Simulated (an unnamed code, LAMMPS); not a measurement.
# Glassy 63SiO2-16Na2O-21K2O (mol %) (114 atoms) in motion, part 3 of 3

Aim: follow glassy 63SiO2-16Na2O-21K2O (mol %) (114 atoms) for a short time with forces from DFT, then look at structure and electrons in the last frame.

unnamed code; Kohn-Sham DFT, r2SCAN, PAW (set soft_2), plane waves.

The cell: 24 Si, 12 Na, 16 K and 62 O. The quench rate of 10 K/ps is orders of magnitude faster than experiment. The network of bonds at the start is that of the classical potential that made the cell. The Brillouin zone is sampled at Γ only, in a cell whose shortest periodic width is 12 Å.

So far, density (g/cm³): step 5 (structure statistics late in the run) 2.61.

### Step 6. Single point at the last frame

The last frame is solved again with fuller output, to read the electronic structure of a thermally displaced geometry.

Input file input.yaml:

```yaml
crystal:
  lattice:
    - [11.77591, 0.0, 0.0]
    - [0.0, 11.77591, 0.0]
    - [0.0, 0.0, 11.77591]
  atoms:
    - { symbol: Si, position: [0.00294, 0.47794, 0.83859] }
    - { symbol: Si, position: [0.46774, 0.52495, 0.18471] }
    - { symbol: Si, position: [0.05499, 0.47189, 0.57441] }
    - { symbol: Si, position: [0.43185, 0.50766, 0.76129] }
    - { symbol: Si, position: [0.61499, 0.12917, 0.78252] }
    - { symbol: Si, position: [0.60657, 0.11107, 0.20084] }
    - { symbol: Si, position: [0.46562, 0.69375, 0.38585] }
    - { symbol: Si, position: [0.30311, 0.03277, 0.49441] }
    - { symbol: Si, position: [0.01789, 0.88429, 0.35097] }
    - { symbol: Si, position: [0.4269, 0.28351, 0.30247] }
    - { symbol: Si, position: [0.92425, 0.04525, 0.02471] }
    - { symbol: Si, position: [0.27437, 0.60669, 0.55591] }
    - { symbol: Si, position: [0.92572, 0.6594, 0.23868] }
    - { symbol: Si, position: [0.73783, 0.03857, 0.57332] }
    - { symbol: Si, position: [0.69078, 0.78846, 0.45918] }
    - { symbol: Si, position: [0.95329, 0.25955, 0.18231] }
    - { symbol: Si, position: [0.36823, 0.06539, 0.74455] }
    - { symbol: Si, position: [0.83545, 0.08121, 0.34173] }
    - { symbol: Si, position: [0.41796, 0.93288, 0.27858] }
    - { symbol: Si, position: [0.14782, 0.83893, 0.58467] }
    - { symbol: Si, position: [0.83976, 0.57287, 0.46455] }
    - { symbol: Si, position: [0.71028, 0.92151, 0.92811] }
    - { symbol: Si, position: [0.18147, 0.95223, 0.14733] }
    - { symbol: Si, position: [0.2215, 0.2136, 0.14905] }
    - { symbol: Na, position: [0.86255, 0.29491, 0.49599] }
    - { symbol: Na, position: [0.50757, 0.22055, 0.56812] }
    - { symbol: Na, position: [0.12273, 0.19907, 0.92598] }
    - { symbol: Na, position: [0.17966, 0.97407, 0.85724] }
    - { symbol: Na, position: [0.93614, 0.5101, 0.05547] }
    - { symbol: Na, position: [0.79717, 0.89928, 0.18398] }
    - { symbol: Na, position: [0.92091, 0.93881, 0.7649] }
    - { symbol: Na, position: [0.28756, 0.32675, 0.84399] }
    - { symbol: Na, position: [0.69189, 0.42305, 0.73131] }
    - { symbol: Na, position: [0.11482, 0.21854, 0.37005] }
    - { symbol: Na, position: [0.6527, 0.69962, 0.18539] }
    - { symbol: Na, position: [0.19752, 0.73751, 0.18902] }
    - { symbol: K, position: [0.8924, 0.21326, 0.79652] }
    - { symbol: K, position: [0.46766, 0.68633, 0.98001] }
    - { symbol: K, position: [0.43462, 0.01713, 0.01173] }
    - { symbol: K, position: [0.49711, 0.3229, 0.98012] }
    - { symbol: K, position: [0.54247, 0.48755, 0.52253] }
    - { symbol: K, position: [0.06386, 0.10407, 0.61552] }
    - { symbol: K, position: [0.70406, 0.42254, 0.28589] }
    - { symbol: K, position: [0.97412, 0.78094, 0.9756] }
    - { symbol: K, position: [0.2797, 0.30223, 0.60097] }
    - { symbol: K, position: [0.74893, 0.34004, 0.00309] }
    - { symbol: K, position: [0.20614, 0.4777, 0.31767] }
    - { symbol: K, position: [0.55235, 0.81854, 0.72795] }
    - { symbol: K, position: [0.89855, 0.68378, 0.70556] }
    - { symbol: K, position: [0.71934, 0.6283, 0.91857] }
    - { symbol: K, position: [0.18627, 0.48124, 0.03752] }
    - { symbol: K, position: [0.22343, 0.70749, 0.84014] }
    - { symbol: O, position: [0.55908, 0.72954, 0.48366] }
    - { symbol: O, position: [0.09788, 0.2698, 0.18764] }
    - { symbol: O, position: [0.0563, 0.85047, 0.48333] }
    - { symbol: O, position: [0.04184, 0.59651, 0.89638] }
    - { symbol: O, position: [0.73395, 0.06997, 0.24642] }
    - { symbol: O, position: [0.1975, 0.71264, 0.59053] }
    - { symbol: O, position: [0.63398, 0.10478, 0.64469] }
    - { symbol: O, position: [0.18355, 0.5091, 0.52765] }
    - { symbol: O, position: [0.76626, 0.11202, 0.4596] }
    - { symbol: O, position: [0.92118, 0.17158, 0.07871] }
    - { symbol: O, position: [0.45914, 0.38079, 0.70786] }
    - { symbol: O, position: [0.36306, 0.93774, 0.79032] }
    - { symbol: O, position: [0.99095, 0.96381, 0.12051] }
    - { symbol: O, position: [0.2668, 0.26816, 0.03799] }
    - { symbol: O, position: [0.51614, 0.5978, 0.29867] }
    - { symbol: O, position: [0.7586, 0.47506, 0.50939] }
    - { symbol: O, position: [0.86318, 0.47196, 0.82426] }
    - { symbol: O, position: [0.19115, 0.08821, 0.12266] }
    - { symbol: O, position: [0.04194, 0.34351, 0.53239] }
    - { symbol: O, position: [0.30551, 0.234, 0.2636] }
    - { symbol: O, position: [0.69501, 0.80629, 0.32904] }
    - { symbol: O, position: [0.83977, 0.67888, 0.13234] }
    - { symbol: O, position: [0.45113, 0.38926, 0.22489] }
    - { symbol: O, position: [0.38843, 0.02541, 0.38422] }
    - { symbol: O, position: [0.04529, 0.61141, 0.1985] }
    - { symbol: O, position: [0.79127, 0.00377, 0.00986] }
    [... 30 atom lines left out ...]
    - { symbol: O, position: [0.51911, 0.00277, 0.20627] }
    - { symbol: O, position: [0.60707, 0.17021, 0.08187] }
    - { symbol: O, position: [0.31673, 0.92975, 0.19132] }
    - { symbol: O, position: [0.92944, 0.98695, 0.37334] }
    - { symbol: O, position: [0.99294, 0.04235, 0.90713] }
    - { symbol: O, position: [0.18353, 0.86976, 0.04017] }
kpoints:
  mp_grid: { grid: [1, 1, 1] }
hamiltonian:
  xc: r2scan
scf:
  occupations: { method: fixed }
output:
  forces: true
  stress: true
  populations: true
  dos:
    method: { smearing: { sigma: 0.15 } }
    de: 0.1
    projected: { site_lists: { K: [K], Na: [Na], O: [O], Si: [Si] } }
  eigenvalues: true
  write_density: true
  write_potential: true
  volumetric_format: npy
```

Run with:

```sh
dft run input.yaml --threads 4 --pin off --max-ram 8192MiB --backend cpu --events-out ev --progress --plain --runs-dir out
```

Log:

```text
[...]
Crystal: 114 atoms, lattice volume = 1632.990 Å³
Basis set: ecut = 500 eV, 41395 PW (Γ), exchange–correlation on 360×360×360 points (64 copies of the dense FFT grid, shifted against one another)
Bands: 474, of which v1, the nominal top of the filled ones, is band 360 counted from 1 (359 counted from 0)
Symmetry: 1 space group operations
[...]
k-points: 1
[...]
SCF iter   1: F=—  HF=-93260.552236 eV  |F-HF|=—  |Δ(HF+E_count)|=         —  Δρ=7.81e-3  dr2=1.02e0  dr2_τ=7.04e0  ethr=1.77e-3  ⟨swp⟩=4.0  Hψ=1713  notcnv=0  defer=111
[...]
SCF iter   9: F=-93263.219111 eV  HF=-93263.219111 eV  |F-HF|=2.44e-8  |Δ(HF+E_count)|=   1.53e-7  Δρ=1.85e-6  dr2=5.22e-8  dr2_τ=8.13e-9  ethr=1.39e-11  ⟨swp⟩=20.0  Hψ=4596  notcnv=0
SCF 1 converged in 9 iterations: F = -93263.219111 eV  dr2 = 5.22e-8
[...]
SCF converged after 9 iterations
Free energy (F): -93263.219111 eV
[...]
Internal energy: -93263.219111 eV  (E = F + TS)
E sigma→0 (E₀):  -93263.219111 eV
Fermi energy:    4.218267 eV
[...]
--- Forces (eV/Å), atoms counted from 1 ---
  atom   1  Si    -0.63434219     0.67066300    -0.33317568
  atom   2  Si    -0.99723353     0.18045464    -0.02294085
  atom   3  Si     0.11309801    -0.83347108    -0.11355910
  atom   4  Si     1.89904538    -0.64948934    -0.04300757
  atom   5  Si    -0.51790008     1.40741067    -0.51784392
  atom   6  Si    -1.12006551     1.12484272     0.29631242
  atom   7  Si     1.64595502     0.23567457     0.09607892
  atom   8  Si     1.99586996    -1.40794743     1.21285612
  atom   9  Si    -0.31137376    -1.27460273     1.92532164
  atom  10  Si     1.89245198    -1.22959552     2.89708257
  atom  11  Si     1.83022447    -2.53225433     1.39630438
  atom  12  Si     0.67157029     1.27896556     1.05656289
  atom  13  Si    -0.95350985     0.36378735    -0.94158151
  atom  14  Si    -1.27562446    -1.22014133     0.51518825
[...]
atom 113  O     -0.01320682     0.75415823    -0.47086359
  atom 114  O      0.00619832    -0.23699490    -0.24163031
  max |Σ_I F_I| component: 1.35e-4 eV/Å
--- Stress (GPa, compression-positive) ---
       -0.642568      -0.789134       1.424389
       -0.789134       0.971803      -0.605056
        1.424389      -0.605058       1.787193
  P = ⅓ Tr σ = 0.7055 GPa (7.055 kbar)
--- Band table (eV) ---
[...]
--- Löwdin populations: 114 sites ---
  site symbol       q [e]
     0     Si      2.4297
     1     Si      2.3752
     2     Si      2.2662
[...]
113      O      7.0052
  spilling = 0.009848 (of n_electrons = 720.000000)
```

The job ended after 2.5 min (4 threads of Arm Neoverse N1, shared host; peak memory 4.8 GiB).

Numbers from this run:

```yaml
free_energy: -93263.2191 eV
free_energy_per_atom: -818.0984 eV/atom
scf_cycles: 9
pressure: 0.7055 GPa
r_m_s_force_component: 0.9133 eV/Å
longest_force: 4.769 eV/Å
fermi_energy: 4.218 eV
spacing_of_highest_filled_and_lowest_empty_level: 3.659 eV
spilling_of_the_projection: 0.009848
```

Neighbours are counted within 2.08 Å (O-Si), 3.52 Å (O-K), 3.09 Å (O-Na), the cutoffs taken from the dynamics.

Length of the force by element and coordination:

```csv
element,coordination,atoms,mean length of the force (eV/Å),spread,least,most
K,all,16,0.497,0.139,0.248,0.712
K,5,1,0.712,0,0.712,0.712
K,6,3,0.444,0.0639,0.374,0.528
K,7,6,0.436,0.103,0.297,0.610
K,8,5,0.530,0.160,0.248,0.694
K,9,1,0.642,0,0.642,0.642
Na,all,12,0.503,0.273,0.150,1.04
Na,4,2,0.290,0.0543,0.236,0.344
Na,5,7,0.485,0.268,0.150,1.02
Na,6,2,0.510,0.0744,0.436,0.585
Na,8,1,1.04,0,1.04,1.04
O,all,62,1.32,0.734,0.311,3.77
O,2,2,1.81,0.369,1.44,2.18
O,3,18,1.32,0.600,0.323,2.25
O,4,14,1.64,0.859,0.387,2.88
O,5,13,1.27,0.884,0.311,3.77
O,6,11,0.879,0.324,0.339,1.59
O,7,4,1.36,0.470,0.617,1.91
Si,all,24,2.15,1.02,0.849,4.77
```

Löwdin charges by element and coordination (they lack the spilled electrons, 0.062 e an atom on average):

```csv
element,coordination,atoms,mean charge (e),spread,least,most
K,all,16,0.869,0.0089,0.854,0.890
K,5,1,0.871,0,0.871,0.871
K,6,3,0.863,0.0062,0.854,0.868
K,7,6,0.874,0.0102,0.857,0.890
K,8,5,0.867,0.0074,0.856,0.877
K,9,1,0.871,0,0.871,0.871
Na,all,12,0.801,0.0129,0.777,0.818
Na,4,2,0.795,0.018,0.777,0.814
Na,5,7,0.803,0.0125,0.786,0.818
Na,6,2,0.797,0.0062,0.791,0.803
Na,8,1,0.809,0,0.809,0.809
O,all,62,-0.929,0.0892,-1.07,-0.815
O,2,2,-0.817,1.0e-4,-0.817,-0.817
O,3,18,-0.860,0.0377,-0.983,-0.815
O,4,14,-0.901,0.0757,-1.05,-0.835
O,5,13,-0.948,0.0772,-1.03,-0.853
O,6,11,-1.04,0.0196,-1.07,-1.01
O,7,4,-1.03,0.0173,-1.06,-1.02
Si,all,24,1.72,0.0719,1.55,1.82
```

Density of states as counts of states in windows of 1 eV (from the Fermi level), total and the larger projections:

```csv
from (eV),to (eV),total,O p,Si p
-10,-9,10.3,7.1,0.8
-9,-8,14.3,10.2,1.7
-8,-7,20.1,15.2,3.3
-7,-6,15.5,12.0,2.9
-6,-5,22.7,18.6,2.3
-5,-4,50.8,42.6,3.7
-4,-3,62.1,54.8,3.0
-3,-2,60.8,55.8,1.8
-2,-1,65.7,61.2,1.7
-1,0,39.4,37.6,0.5
0,1,3.7,3.5,0.0
1,3,0.0,0.0,0.0
3,4,2.0,0.0,0.0
4,5,2.0,0.2,0.1
```

With fixed occupations the program's Fermi level is the highest filled level; weight inside the gap is the broadening of levels at its edges.

Between -26 and -10 eV lie 299 more states.

The stored curve holds about 664 of the 720 electrons; the rest, give or take the few that broadening carries across the Fermi level, lie in deeper levels below its range.

The levels nearest the highest filled one (over half full), pooled over k-points and spins:

```csv
level less the highest filled one (eV),occupation
-0.376,2
-0.353,2
-0.26,2
-0.0507,2
-0.0061,2
0,2
3.66,0
4.75,0
5.15,0
5.23,0
5.44,0
5.49,0
```

Electrostatic potential energy in the bc plane at fractional x = 0.191, with atoms of Si and Na and K and O within 0.2 Å of it. With pseudopotentials it is smooth inside the atoms' cores, unlike the true potential.

Ten even steps from '0' (-42 eV) to '9' (10 eV), each cell a mean:
```
999998889999997557899999999999999
889998888999999999999988899999988
379999888899999999999753478999721
179999999989999999998620158998610
789989999999999999998742368999865
999978999999999999999887789999999
999999999999999999999999999999999
999999999999999999999999999889999
999999999888999999999974577557899
999999998888999987888720044014799
999999999889999611477752365225789
997448999999999510388899998778899
995115999999999866899999999999999
998548999999999989999999999999999
999999988899987667899999999999999
999999888999873003789999999999999
999999999999872002689999999999899
999999889999986436899988788998889
799998667899998888999973127898756
476675102689999999999971006886100
240024001689998888999986468985000
652146435899986446899999999865423
998899888999973001689999999500488
999999999999973002689999999622699
```
Columns run along b (11.8 Å; values clipped at the 3rd and 97th percentile), rows up along c (11.8 Å). Atoms in or near the plane, at fractional coordinates: Si at (0.95, 0.15), Na at (0.97, 0.86), Na at (0.74, 0.19), K at (0.48, 0.32), K at (0.48, 0.04), O at (0.71, 0.59), O at (0.51, 0.53), O at (0.09, 0.12), O at (0.11, 0.47), O at (0.87, 0.04).

Valence density in the bc plane at fractional x = 0.191, with atoms of Si and Na and K and O within 0.2 Å of it. It is the smooth field of the valence electrons, not physical close to the nuclei.

Ten steps, logarithmic in the rise over the least value, from '0' (0 e/Å³) to '9' (15 e/Å³), each cell a mean:
```
000000111110013443100000001233210
100001221000000110000012110001112
720001110000000000001245531000378
831111100000000000001466642000489
411343210000000000001356541000146
002344210000000000000123210000000
001232100000000000000000000011000
000011000000000000000012211111100
000000001111000011101246542111110
000000001221101234322468753223321
111221000111012577532356643234431
124664200000002577632123221123321
135775310000001355321000000011111
124664210000000111100000000000000
011221111000013443100000000000000
000000111000135665310000000011110
000000000000136776310000000123321
000000111100024554200001221123431
111111122210001111000026873112322
234543222210000000000038985112211
357864212210001111000014652122211
357763222211013554200000012355432
123331123321135776410000013577632
000000122221125666310000012577521
```
Columns run along b (11.8 Å), rows up along c (11.8 Å). Atoms in or near the plane, at fractional coordinates: Si at (0.95, 0.15), Na at (0.97, 0.86), Na at (0.74, 0.19), K at (0.48, 0.32), K at (0.48, 0.04), O at (0.71, 0.59), O at (0.51, 0.53), O at (0.09, 0.12), O at (0.11, 0.47), O at (0.87, 0.04).

Mean Löwdin charges: K +0.87, Na +0.80, O -0.93, Si +1.72 e (they miss 0.98 % of the electrons, so they add up to more than the cell's charge).

The surroundings of O88, which has 4 bonded neighbours where the commonest count for O is 3, nearest first, numbered as they follow in the input and with coordinates relative to it.

```csv
atom,x,y,z,distance (Å),bonds,Löwdin charge (e),Fx,Fy,Fz (eV/Å)
O88,0.00,0.00,0.00,0.00,4,-0.88,0.62,-0.58,-1.96
Si17,-0.09,-0.20,1.62,1.63,4,1.64,-2.77,0.35,-0.19
Si8,-0.85,-0.58,-1.33,1.68,4,1.75,2.00,-1.41,1.21
Na26,1.55,1.63,-0.46,2.30,5,0.82,-0.08,0.01,0.13
O89,1.18,0.71,2.09,2.50,5,-0.85,0.47,-0.21,1.24
O106,-1.50,0.65,1.94,2.53,6,-1.07,0.73,-0.13,0.79
O102,-1.40,-2.03,-0.79,2.59,3,-0.85,0.75,0.26,-0.12
O83,-1.99,0.37,-1.61,2.59,4,-1.05,-2.06,1.82,-0.38
O76,0.15,-0.67,-2.62,2.71,2,-0.82,0.57,-2.08,-0.29
O64,-0.15,-1.70,2.16,2.75,5,-1.00,0.47,0.34,0.34
K45,-1.13,2.59,-0.07,2.83,8,0.86,-0.26,-0.20,-0.38
O59,3.04,0.26,0.44,3.09,3,-0.87,0.77,-0.95,-1.21
O100,0.57,2.76,-2.03,3.48,5,-1.03,-0.36,0.23,-0.69
Si5,2.82,0.55,2.07,3.54,4,1.73,-0.52,1.41,-0.52
```

The column of bonds counts only the pairs O-Si within 2.08 Å, O-K within 3.52 Å, O-Na within 3.09 Å; other neighbours, such as metal atoms beside each other in a compound, aren't counted, and periodic images can show an atom twice.

### Step 7. Summary of results

```
mean temperature, second half                    : 441.1 K
temperature swing, second half                   : 22.23 K
free energy per atom                             : -818.0984 eV/atom
pressure                                         : 0.7055 GPa
r.m.s. force component                           : 0.9133 eV/Å
gap (highest filled to lowest empty level) : 3.659 eV
wall time of the 3 DFT runs                      : 77 min
```

In words: Over the second half of 60 fs the temperature averages 441 K with swings of 22 K r.m.s. The mean temperature of 441 K lies well off the 300 K of the input, so the thermostat hasn't yet brought the run to equilibrium. The count of bonds goes from 267 in the first frame to 273 in the last, by one set of cutoffs: 4 pairs passed out of them and 10 came within. The run spans 0.06 ps, too short for its means to be equilibrium values. With the cutoffs above, 38 % of K atoms have 7, 58 % of Na atoms have 5, 29 % of O atoms have 3 and all Si atoms have 4 bonded neighbours. 55 % of the oxygens bridge two formers (Si) and 45 % are non-bridging.

The highest filled and lowest empty levels differ by 3.66 eV (at Γ alone); a semilocal functional tends to put such gaps too low. In a disordered cell it changes from sample to sample, and tail or defect levels can set it.

What to keep in mind: The starting topology of bonds comes from the classical model; in DFT 4 of its 267 bonded pairs passed out of the cutoffs and 10 came within them. The pressure of a single frame lacks the kinetic term, about 0.43 GPa here.

[Logs are printed without paths, hosts, clocks, repeated set-up lines and the standing remarks that a program may print on its own settings, such as how far it seeks lower states.]

[Hosts, paths, dates, database ids (printed as entryN), source tags and the programs' standing remarks are cut or masked in the printed files.]
